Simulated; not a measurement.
# Simulated STM of Ni(321)

Wanted: filled- and empty-state images of Ni(321).

Main program and level: unnamed code; plane-wave DFT, PBEsol, built-in PAW, in the first sound run; inputs show where later runs differ.

## (1) The structure

The cell holds 20 atoms: 20 Ni. Its edges and angles: a = 4.311 Å, b = 5.566 Å, c = 25.937 Å, α = 90.0°, β = 90.0°, γ = 105.0°. Vacuum lies along c.

## (2) Relaxation

The structure is relaxed first, because levels and dipoles at a surface follow the positions of the outer atoms.

Contents of input.yaml:

```yaml
crystal:
  lattice:
    - [4.31110195, 0.0, 0.0]
    - [-1.43703398, 5.37688882, 0.0]
    - [0.0, 0.0, 25.9372159296]
  atoms:
    - { symbol: Ni, position: [0.28571429, 0.35714286, 0.3277144325], spin: 0.7 }
    - { symbol: Ni, position: [0.71428571, 0.14285714, 0.3458497554], spin: 0.7 }
    - { symbol: Ni, position: [0.14285714, 0.92857143, 0.3639850783], spin: 0.7 }
    - { symbol: Ni, position: [0.57142857, 0.71428571, 0.3821204012], spin: 0.7 }
    - { symbol: Ni, position: [0.0, 0.5, 0.4002557241], spin: 0.7 }
    - { symbol: Ni, position: [0.42857143, 0.28571429, 0.418391047], spin: 0.7 }
    - { symbol: Ni, position: [0.85714286, 0.07142857, 0.4365263699], spin: 0.7 }
    - { symbol: Ni, position: [0.28571429, 0.85714286, 0.4546616928], spin: 0.7 }
    - { symbol: Ni, position: [0.71428571, 0.64285714, 0.4727970157], spin: 0.7 }
    - { symbol: Ni, position: [0.14285714, 0.42857143, 0.4909323386], spin: 0.7 }
    - { symbol: Ni, position: [0.57142857, 0.21428571, 0.5090676614], spin: 0.7 }
    - { symbol: Ni, position: [0.0, 0.0, 0.5272029843], spin: 0.7 }
    - { symbol: Ni, position: [0.42857143, 0.78571429, 0.5453383072], spin: 0.7 }
    - { symbol: Ni, position: [0.85714286, 0.57142857, 0.5634736301], spin: 0.7 }
    - { symbol: Ni, position: [0.28571429, 0.35714286, 0.581608953], spin: 0.7 }
    - { symbol: Ni, position: [0.71428571, 0.14285714, 0.5997442759], spin: 0.7 }
    - { symbol: Ni, position: [0.14285714, 0.92857143, 0.6178795988], spin: 0.7 }
    - { symbol: Ni, position: [0.57142857, 0.71428571, 0.6360149217], spin: 0.7 }
    - { symbol: Ni, position: [0.0, 0.5, 0.6541502446], spin: 0.7 }
    - { symbol: Ni, position: [0.42857143, 0.28571429, 0.6722855675], spin: 0.7 }
magnetization:
  spin_polarized: true
kpoints:
  mp_grid: { grid: [7, 5, 1] }
hamiltonian:
  xc: pbesol
scf:
  occupations: { method: fermi_dirac, width: 0.1 }
  convergence: { dr2_threshold: 1.0e-08 }
efield:
  axis: 3
  dipole_correction: true
  ramp_position: 0.97
  ramp_width: 0.06
relax:
  f_tol: 0.015
  max_steps: 90
  constraints: [{ sites: [0, 1, 2, 3, 4, 5] }]
output:
  write_potential: true
  write_density: true
  volumetric_format: npy
```

Launch:

```
$ dft run input.yaml --threads 4 --pin off --max-ram 12288MiB --backend cpu --events-out ev --progress --plain --runs-dir out
```

Numbers of over 12 decimals in the logs are rounded to 6 here.

What it wrote:

```text
Engine: dft, aarch64-unknown-linux-gnu
Pseudopotentials: kind: paw
Pseudopotential: Ni, paw, valence charge 18, recommended cutoff 420 eV (normal), Ni.paw
Functional definition: PBEsol
  exchange = pbesol_x
  correlation = pbesol_c
Crystal: 20 atoms, lattice volume = 601.233 Å³
Basis set: ecut = 420 eV, 11749 PW (Γ), exchange–correlation on 60×80×360 points (8 copies of the dense FFT grid, shifted against one another)
Bands: 225, of which v1, the nominal top of the filled ones, is band 180 counted from 1 (179 counted from 0)
Symmetry: 1 space group operations
k-points: 18 of 35 (time reversal used)
Non-local potential: Ni, projectors of the file, l = 0: 3, l = 1: 2, l = 2: 3, l = 3: 1
PAW form: soft (Blöchl's): semilocal exchange-correlation on the pseudo side does not see the compensation charge
PAW frozen core: Ni, regenerated for the run's functional, and the local potential with it (the file was generated under x = pbe(κ = 0.804, μ = 0.219515), c = pbe(β = 0.066725))
PAW one-centre angular grid: Ni, 590 points (default); XC on 64 Gauss nodes
Initial density: superposition of atomic densities (neutral atoms: chi_scale 0, normalization atom)
Starting moments: Σ|m| = 14 μB on 20 of 20 sites
Initial wavefunctions: pseudopotential atomic-orbital guess
Functional: x = pbesol(κ = 0.804, μ = 0.123457), c = pbesol(β = 0.046)
SCF iter   1: F=—  HF=-116075.114073 eV  |F-HF|=—  |Δ(HF+E_count)|=         —  Δρ=3.46e-2 (↑1.44e-2 ↓3.46e-2)  dr2=2.27e1  dr2_m=1.35e0  M=15.013 μB ∫|m|=15.665 μB  β_m=1.00  ethr=3.10e-3  p=0.000 e·Å  D=7.02e-14 V/Å  ΔV_dip=-0.00 eV  dr2_dipole=1.18e-8  V_vac-E_F(+/−)=7.25/7.25 eV  ⟨swp⟩=8.1  Hψ=37338  notcnv=0  defer=781
Mixer restart at iter 1: flushing history
efield: sawtooth ramp at fractional position 0.9700 (set: `efield.ramp_position`, or a place that a band, a saddle search or an elastic batch's reference lends), width 0.0600; the density the first Hamiltonian is built on has a dipole p = 0.000 e·Å; the dipole correction subtracts the counter field D = 7.02e-14 V/Å, which shifts the + side's vacuum level by -0.00 eV against the − side's; the planar-averaged density in the ramp window peaks in size at 2.3e-6 e/Å³
preconditioner: auto → LDOS  [metal: Δε(μ)=0.004 eV  Ē_g=7.164 eV  σ=0.100 eV  W_gap=0.01  n_scr=168 (ndim 8)  ℏωp=21.4 eV  f_vac=0.575  D(μ)=40.94/eV (n_scr^D=434)]
spin=Collinear: LDOS preconditioning applied to the charge; magnetization (m = ρ↑ − ρ↓) channel mixes plain (no charge-response kernel on spin).
SCF iter   2: F=—  HF=-116074.726448 eV  |F-HF|=—  |Δ(HF+E_count)|=   3.88e-1  Δρ=1.66e-2 (↑1.66e-2 ↓1.45e-2)  dr2=4.93e0  dr2_m=1.76e-2  M=14.651 μB ∫|m|=15.931 μB  β_m=0.30  ethr=3.10e-3  p=0.000 e·Å  D=4.52e-5 V/Å  ΔV_dip=-0.00 eV  dr2_dipole=1.65e-6  V_vac-E_F(+/−)=6.14/6.14 eV  ⟨swp⟩=2.6  Hψ=13655  notcnv=0  defer=783
density mixer auto → msr1: a metal under ldos (density of states about μ 3.90 of a free-electron gas's, 168 screened modes)
SCF iter   3: F=—  HF=-116081.174346 eV  |F-HF|=—  |Δ(HF+E_count)|=    6.45e0  Δρ=6.84e-3 (↑6.84e-3 ↓5.16e-3)  dr2=1.08e0  dr2_m=2.81e-2  M=14.665 μB ∫|m|=16.006 μB  β_m=0.44  ethr=1.37e-3  p=0.000 e·Å  D=2.02e-5 V/Å  ΔV_dip=-0.00 eV  dr2_dipole=2.44e-6  V_vac-E_F(+/−)=5.69/5.70 eV  ⟨swp⟩=2.9  Hψ=13712  notcnv=0  defer=814
SCF iter   4: F=—  HF=-116088.774001 eV  |F-HF|=—  |Δ(HF+E_count)|=    7.60e0  Δρ=6.94e-3 (↑5.99e-3 ↓6.94e-3)  dr2=6.31e-1  dr2_m=7.73e-3  M=14.317 μB ∫|m|=15.967 μB  β_m=0.72  ethr=3.00e-4  p=-0.000 e·Å  D=-2.59e-5 V/Å  ΔV_dip=0.00 eV  dr2_dipole=1.42e-7  V_vac-E_F(+/−)=5.03/5.03 eV  ⟨swp⟩=2.1  Hψ=12446  notcnv=0  defer=814
SCF iter   5: F=—  HF=-116091.382764 eV  |F-HF|=—  |Δ(HF+E_count)|=    2.61e0  Δρ=4.23e-3 (↑2.36e-3 ↓4.23e-3)  dr2=1.93e-1  dr2_m=9.17e-3  M=13.861 μB ∫|m|=15.650 μB  β_m=0.70  ethr=1.75e-4  p=0.000 e·Å  D=4.06e-5 V/Å  ΔV_dip=-0.00 eV  dr2_dipole=3.56e-6  V_vac-E_F(+/−)=4.74/4.74 eV  ⟨swp⟩=2.3  Hψ=15155  notcnv=0  defer=825
SCF iter   6: F=—  HF=-116091.422808 eV  |F-HF|=—  |Δ(HF+E_count)|=         —  Δρ=3.74e-3 (↑1.27e-3 ↓3.74e-3)  dr2=6.26e-2  dr2_m=2.77e-2  M=13.489 μB ∫|m|=15.248 μB  β_m=0.70  ethr=5.36e-5  p=-0.000 e·Å  D=-3.39e-5 V/Å  ΔV_dip=0.00 eV  dr2_dipole=3.10e-6  V_vac-E_F(+/−)=4.72/4.72 eV  ⟨swp⟩=2.0  Hψ=12886  notcnv=0  defer=843
SCF iter   7: F=—  HF=-116091.411688 eV  |F-HF|=—  |Δ(HF+E_count)|=   1.11e-2  Δρ=2.55e-3 (↑1.04e-3 ↓2.55e-3)  dr2=4.36e-2  dr2_m=3.93e-3  M=13.488 μB ∫|m|=15.223 μB  β_m=0.76  ethr=1.74e-5  p=0.000 e·Å  D=2.60e-5 V/Å  ΔV_dip=-0.00 eV  dr2_dipole=2.55e-6  V_vac-E_F(+/−)=4.67/4.68 eV  ⟨swp⟩=2.0  Hψ=11728  notcnv=0  defer=838
SCF iter   8: F=—  HF=-116091.418295 eV  |F-HF|=—  |Δ(HF+E_count)|=   6.61e-3  Δρ=1.40e-3 (↑1.11e-3 ↓1.40e-3)  dr2=2.21e-2  dr2_m=2.75e-4  M=13.479 μB ∫|m|=15.210 μB  β_m=0.57  ethr=1.21e-5  p=-0.000 e·Å  D=-6.78e-5 V/Å  ΔV_dip=0.00 eV  dr2_dipole=2.56e-5  V_vac-E_F(+/−)=4.64/4.63 eV  ⟨swp⟩=2.2  Hψ=13438  notcnv=0  defer=843
SCF iter   9: F=—  HF=-116091.411093 eV  |F-HF|=—  |Δ(HF+E_count)|=   7.20e-3  Δρ=2.40e-4 (↑1.66e-4 ↓2.40e-4)  dr2=6.72e-4  dr2_m=5.92e-5  M=13.474 μB ∫|m|=15.199 μB  β_m=0.63  ethr=6.13e-6  p=0.000 e·Å  D=1.04e-5 V/Å  ΔV_dip=-0.00 eV  dr2_dipole=1.61e-6  V_vac-E_F(+/−)=4.64/4.64 eV  ⟨swp⟩=2.1  Hψ=13037  notcnv=0  defer=844
SCF iter  10: F=—  HF=-116091.411531 eV  |F-HF|=—  |Δ(HF+E_count)|=   4.38e-4  Δρ=7.37e-5 (↑7.37e-5 ↓6.78e-5)  dr2=6.63e-5  dr2_m=1.22e-5  M=13.465 μB ∫|m|=15.194 μB  β_m=0.67  ethr=1.87e-7  p=-0.000 e·Å  D=-1.15e-5 V/Å  ΔV_dip=0.00 eV  dr2_dipole=3.65e-7  V_vac-E_F(+/−)=4.63/4.63 eV  ⟨swp⟩=2.9  Hψ=14956  notcnv=0  defer=844
SCF iter  11: F=—  HF=-116091.411548 eV  |F-HF|=—  |Δ(HF+E_count)|=   1.68e-5  Δρ=6.22e-5 (↑5.78e-5 ↓6.22e-5)  dr2=5.41e-5  dr2_m=3.10e-6  M=13.465 μB ∫|m|=15.194 μB  β_m=0.58  ethr=1.84e-8  p=0.000 e·Å  D=1.64e-5 V/Å  ΔV_dip=-0.00 eV  dr2_dipole=2.68e-6  V_vac-E_F(+/−)=4.63/4.63 eV  ⟨swp⟩=2.1  Hψ=14672  notcnv=0  defer=844
SCF iter  12: F=—  HF=-116091.411540 eV  |F-HF|=—  |Δ(HF+E_count)|=   7.79e-6  Δρ=3.66e-5 (↑2.90e-5 ↓3.66e-5)  dr2=1.22e-5  dr2_m=2.00e-6  M=13.465 μB ∫|m|=15.195 μB  β_m=0.52  ethr=1.50e-8  p=-0.000 e·Å  D=-8.04e-6 V/Å  ΔV_dip=0.00 eV  dr2_dipole=7.23e-7  V_vac-E_F(+/−)=4.62/4.62 eV  ⟨swp⟩=2.0  Hψ=13438  notcnv=0  defer=846
[...]
SCF iter   9: F=—  HF=-116091.751512 eV  |F-HF|=—  |Δ(HF+E_count)|=   1.02e-8  Δρ=1.22e-6 (↑1.22e-6 ↓1.22e-6)  dr2=3.29e-8  dr2_m=4.23e-9  M=13.306 μB ∫|m|=14.960 μB  β_m=0.51  ethr=4.41e-11  p=-0.014 e·Å  D=-4.16e-3 V/Å  ΔV_dip=0.11 eV  dr2_dipole=9.95e-9  V_vac-E_F(+/−)=4.73/4.62 eV  ⟨swp⟩=2.1  Hψ=14166  notcnv=0  defer=873
SCF iter  10: F=—  HF=-116091.751512 eV  |F-HF|=—  |Δ(HF+E_count)|=   1.60e-8  Δρ=6.94e-7 (↑6.94e-7 ↓6.16e-7)  dr2=3.82e-9  dr2_m=1.76e-9  M=13.306 μB ∫|m|=14.960 μB  β_m=0.56  ethr=9.14e-12  p=-0.014 e·Å  D=-4.16e-3 V/Å  ΔV_dip=0.11 eV  dr2_dipole=1.88e-10  V_vac-E_F(+/−)=4.73/4.62 eV  ⟨swp⟩=2.4  Hψ=12922  notcnv=0  defer=873
SCF iter  11: F=—  HF=-116091.751512 eV  |F-HF|=—  |Δ(HF+E_count)|=   1.80e-8  Δρ=1.42e-6 (↑3.22e-7 ↓1.42e-6)  dr2=3.35e-8  dr2_m=1.93e-9  M=13.306 μB ∫|m|=14.960 μB  β_m=0.48  ethr=1.06e-12  p=-0.014 e·Å  D=-4.16e-3 V/Å  ΔV_dip=0.11 eV  dr2_dipole=9.75e-9  V_vac-E_F(+/−)=4.73/4.62 eV  ⟨swp⟩=2.8  Hψ=15489  notcnv=0  defer=873
SCF iter  12: F=-116091.751512 eV  HF=-116091.751512 eV  |F-HF|=4.95e-9  |Δ(HF+E_count)|=  5.38e-10  Δρ=6.50e-7 (↑1.33e-7 ↓6.50e-7)  dr2=5.34e-9  dr2_m=4.36e-10  M=13.306 μB ∫|m|=14.960 μB  ethr=1.06e-12  p=-0.014 e·Å  D=-4.16e-3 V/Å  ΔV_dip=0.11 eV  dr2_dipole=5.23e-10  V_vac-E_F(+/−)=4.73/4.62 eV  ⟨swp⟩=6.1  Hψ=48968  notcnv=0
SCF 5 converged in 12 iterations: F = -116091.751512 eV  dr2 = 5.34e-9
relax step   5: F+E_penalty+E_count = -116091.75151200 eV  Δ(F+E_penalty+E_count) = -9.403e-4 eV  max|allowed force component| = 5.836e-3 eV/Å  Δτ_max = 0.0095 Å  (12 SCF iters, accepted)
NSCF: frozen V_eff on 18 k-points
the band table was solved once a step of the walk had ended and its energy, with any forces and stress, was formed, with the checks that follow a solve (37056 applications of the Hamiltonian). They found nothing against the state; the energy, forces and stress were not computed again (output.eigenvalues in the input reference)
WARN: The output density's exchange-correlation potential varies sharply where the density is thin. Do not read a vacuum level from v_tot or v_xc, or from such a field of the output density. On a cell that repeats whose density bears no net charge and no dipole along the vacuum's axis use v_es (v_loc + v_h of the components); under efield.dipole_correction with no amplitude use v_es + v_field, which holds any externa [...]
SCF converged after 12 iterations
Magnetization: 13.3058 μB (186.6529 up, 173.3471 down)
Absolute magnetization: 14.9741 μB (∫|ρ↑−ρ↓|, with the PAW one-centre terms)
Spin contamination: 0.1549 ħ² per cell (⟨S²⟩ above its minimum at these occupations)
Per-site moments (μB) at R_I (Å): [(0.809589, 1.026719), (0.764721, 1.002054), (0.722217, 1.003321), (0.696692, 1.003561), (0.668688, 0.998280), (0.678262, 0.992055), (0.689635, 1.002054), (0.681355, 1.002693), (0.661436, 0.994738), (0.642019, 0.990832), (0.651977, 0.992055), (0.664183, 1.006444), (0.678681, 0.994734), (0.686676, 0.975811), (0.670605, 0.950547), (0.666265, 0.971070), (0.691243, 1.002576), (0.717989, 0.977941), (0.752317, 0.975811), (0.792328, 0.950547)]
Free energy (F): -116091.751512 eV
Harris-Foulkes:  -116091.751512 eV  (|F-HF|=4.95e-9)
Internal energy: -116090.599835 eV  (E = F + TS)
E sigma→0 (E₀):  -116091.175674 eV
Entropy (-TS):   -1.151677 eV (-57.584 meV/atom)
Fermi energy:    3.565952 eV
Dipole field:    D = -0.004145 V/Å  (p = -0.013773 e·Å, saw-weighted, corrected)
Work function:   Φ+ = 4.7279 eV   Φ− = 4.6204 eV
Levels:          The Fermi level and band energies are counted from a zero that moves with the ramp; work functions are not
--- Per-component energies (eV) ---
  E_band       = -10878.591838
  E_kinetic    = 5643.390769
  E_local      = -988392.965489  (includes V_loc(G=0)·N_el)
  E_nonlocal   = 12754.237218
  E_hartree    = 485890.466318
  E_xc         = -1676.144780
  E_vxc        = -2168.571449  (∫ρ·V_xc dr)
  E_paw        = -31913.742263  (= ΣΔE_a)
  E_vpaw       = -10495.452004  (= ΣTr[D̂ρ^β])
  E_aug_tail   = 0.010494  (compensation charges beyond the density's cutoff)
  E_efield     = 0.000029  (sawtooth field / dipole correction)
  E_vefield    = -0.151610  (∫n·V_field dr)
  E_ewald      = 401600.202092
  E_core_change = 3.945777  (= ΣΔE_core)
  E_smearing   = -1.151677  (= −TS)
  E_closure    = -0.000000  (closes the sum)
  Σ components = -116091.751512   (vs F -116091.751512, Δ=0.00e0)
--- Forces (eV/Å), atoms counted from 1 ---
  atom   1  Ni     0.01221034    -0.29254206     1.24186477
  atom   2  Ni    -0.02322240     0.08849874     0.52612689
  atom   3  Ni     0.04027788     0.18595288    -0.00124357
  atom   4  Ni    -0.04592174    -0.09788267    -0.34493001
  atom   5  Ni    -0.00753278     0.04452937    -0.69025202
  atom   6  Ni     0.02216996     0.06888614    -0.73258269
  atom   7  Ni     0.00046630     0.00009248    -0.00036912
  atom   8  Ni     0.00069627    -0.00031567     0.00150195
  atom   9  Ni     0.00112823    -0.00070000     0.00038756
  atom  10  Ni    -0.00013651    -0.00048364     0.00165048
  atom  11  Ni    -0.00094571     0.00154388     0.00058271
  atom  12  Ni    -0.00068359    -0.00136273     0.00113862
  atom  13  Ni     0.00054598     0.00252316    -0.00115553
  atom  14  Ni    -0.00241059    -0.00053772    -0.00246197
  atom  15  Ni     0.00235448     0.00204203    -0.00260562
  atom  16  Ni    -0.00549492    -0.00132002    -0.00434769
  atom  17  Ni     0.00083327     0.00063954     0.00159839
  atom  18  Ni     0.00166867     0.00150022     0.00022712
  atom  19  Ni     0.00081063    -0.00144077    -0.00097971
  atom  20  Ni     0.00318782     0.00037179     0.00583644
  max |Σ_I F_I| component: 1.30e-5 eV/Å
--- Band table (eV; the first three rows and the last of 36) ---
  k-point 0 ↑: bands = [... 176 lower, 2.8686, 2.8987, 2.9201, 2.9332, 2.9579, 2.9991, 3.0387, 3.0870, ... 41 higher]
  k-point 1 ↑: bands = [... 176 lower, 2.8883, 2.9007, 2.9159, 2.9351, 2.9567, 2.9734, 2.9955, 3.0295, ... 41 higher]
  k-point 2 ↑: bands = [... 176 lower, 2.8777, 2.9059, 2.9332, 2.9378, 2.9631, 2.9879, 3.0100, 3.0532, ... 41 higher]
  k-point 17 ↓: bands = [... 176 lower, 3.7053, 3.7186, 3.7500, 3.7611, 3.7868, 3.8042, 3.8241, 3.8635, ... 41 higher]
--- Relaxed structure (5 steps of the walk, 5 accepted, 0 SCFs on fresh bases) ---
  F+E_penalty+E_count = -116091.75151200 eV   max|allowed force component| = 5.836e-3 eV/Å
  atoms:
    - { symbol: Ni, position: [0.28571429, 0.357143, 0.327714] }
    - { symbol: Ni, position: [0.71428571, 0.142857, 0.345850] }
    - { symbol: Ni, position: [0.142857, 0.928571, 0.363985] }
    - { symbol: Ni, position: [0.571429, 0.714286, 0.382120] }
    - { symbol: Ni, position: [-2.7755575615628914e-17, 0.500000, 0.400256] }
    - { symbol: Ni, position: [0.42857143, 0.28571429, 0.418391] }
    - { symbol: Ni, position: [0.858318, 0.070021, 0.433947] }
    - { symbol: Ni, position: [0.287759, 0.856365, 0.452257] }
    - { symbol: Ni, position: [0.716781, 0.643806, 0.470422] }
    - { symbol: Ni, position: [0.145914, 0.430482, 0.488053] }
    - { symbol: Ni, position: [0.578283, 0.215926, 0.505349] }
    - { symbol: Ni, position: [0.00547684, 0.00400157, 0.522665] }
    - { symbol: Ni, position: [0.433857, 0.792249, 0.540753] }
    - { symbol: Ni, position: [0.863303, 0.577823, 0.558015] }
    - { symbol: Ni, position: [0.293544, 0.360557, 0.574995] }
    - { symbol: Ni, position: [0.729835, 0.144181, 0.595096] }
    - { symbol: Ni, position: [0.156583, 0.936713, 0.612150] }
    - { symbol: Ni, position: [0.584445, 0.723016, 0.627959] }
    - { symbol: Ni, position: [0.015413, 0.510474, 0.643347] }
    - { symbol: Ni, position: [0.449076, 0.307114, 0.658304] }
```

Run time: 35 min. Hardware: 4 threads of Arm Neoverse V1, shared host; peak memory 4.7 GiB; 2.2 h of CPU time.

Step by step:

| step | energy less that of the first step (eV) | largest force component (eV/Å) |
| --- | --- | --- |
| 1 | 0.0000 | 1.2761 |
| 2 | -0.2270 | 0.7680 |
| 3 | -0.3346 | 0.1768 |
| 4 | -0.3390 | 0.0855 |
| 5 | -0.3400 | 0.0058 |

The atoms that moved most (Å):

| atom | dx | dy | dz | length |
| --- | --- | --- | --- | --- |
| Ni20 | 0.058 | 0.115 | -0.363 | 0.385 |
| Ni19 | 0.051 | 0.056 | -0.280 | 0.290 |
| Ni18 | 0.044 | 0.047 | -0.209 | 0.219 |
| Ni15 | 0.029 | 0.018 | -0.172 | 0.175 |
| Ni17 | 0.047 | 0.044 | -0.149 | 0.162 |
| Ni14 | 0.017 | 0.034 | -0.142 | 0.147 |
| Ni16 | 0.065 | 0.007 | -0.121 | 0.137 |
| Ni13 | 0.013 | 0.035 | -0.119 | 0.125 |

The relaxed structure:

```cif
data_structure
_symmetry_space_group_name_H-M 'P 1'
_symmetry_Int_Tables_number 1
_cell_length_a 4.3111
_cell_length_b 5.5656
_cell_length_c 25.9372
_cell_angle_alpha 90.000
_cell_angle_beta 90.000
_cell_angle_gamma 104.963
_cell_volume 601.23
loop_
_atom_site_label
_atom_site_type_symbol
_atom_site_fract_x
_atom_site_fract_y
_atom_site_fract_z
_atom_site_occupancy
Ni1 Ni 0.28571 0.35714 0.32771 1
Ni2 Ni 0.71429 0.14286 0.34585 1
Ni3 Ni 0.14286 0.92857 0.36399 1
Ni4 Ni 0.57143 0.71429 0.38212 1
Ni5 Ni 0.00000 0.50000 0.40026 1
Ni6 Ni 0.42857 0.28571 0.41839 1
Ni7 Ni 0.85832 0.07002 0.43395 1
Ni8 Ni 0.28776 0.85637 0.45226 1
Ni9 Ni 0.71678 0.64381 0.47042 1
Ni10 Ni 0.14591 0.43048 0.48805 1
Ni11 Ni 0.57828 0.21593 0.50535 1
Ni12 Ni 0.00548 0.00400 0.52267 1
Ni13 Ni 0.43386 0.79225 0.54075 1
Ni14 Ni 0.86330 0.57782 0.55801 1
Ni15 Ni 0.29354 0.36056 0.57500 1
Ni16 Ni 0.72983 0.14418 0.59510 1
Ni17 Ni 0.15658 0.93671 0.61215 1
Ni18 Ni 0.58445 0.72302 0.62796 1
Ni19 Ni 0.01541 0.51047 0.64335 1
Ni20 Ni 0.44908 0.30711 0.65830 1
```

This step gave:

```yaml
energy_at_zero_smearing: -116091.1757 eV
total_moment: 13.31 μB
work_function_upper_face: 4.728 eV
work_function_lower_face: 4.620 eV
dipole_along_the_normal: -0.01377 e·Å
step_between_the_vacuum_levels: 0.1075 eV
```

Site moment by atom:

| atom | site moment (μB) |
| --- | --- |
| Ni1 | 0.810 |
| Ni2 | 0.765 |
| Ni3 | 0.722 |
| Ni4 | 0.697 |
| Ni5 | 0.669 |
| Ni6 | 0.678 |
| Ni7 | 0.690 |
| Ni8 | 0.681 |
| Ni9 | 0.661 |
| Ni10 | 0.642 |
| Ni11 | 0.652 |
| Ni12 | 0.664 |
| Ni13 | 0.679 |
| Ni14 | 0.687 |
| Ni15 | 0.671 |
| Ni16 | 0.666 |
| Ni17 | 0.691 |
| Ni18 | 0.718 |
| Ni19 | 0.752 |
| Ni20 | 0.792 |

The relaxation took 5 steps and lowered the energy by 0.34 eV; the largest force on the free atoms ends at 0.0058 eV/Å.

The work function of the upper face is 4.73 eV.

(Part 1 of 3 ends here.)

[Logs are printed without paths, hosts, clocks, repeated set-up lines and the standing remarks that a program may print on its own settings, such as how far it seeks lower states.]

[Hosts, paths, dates, database ids (printed as entryN), source tags and the programs' standing remarks are cut or masked in the printed files.]
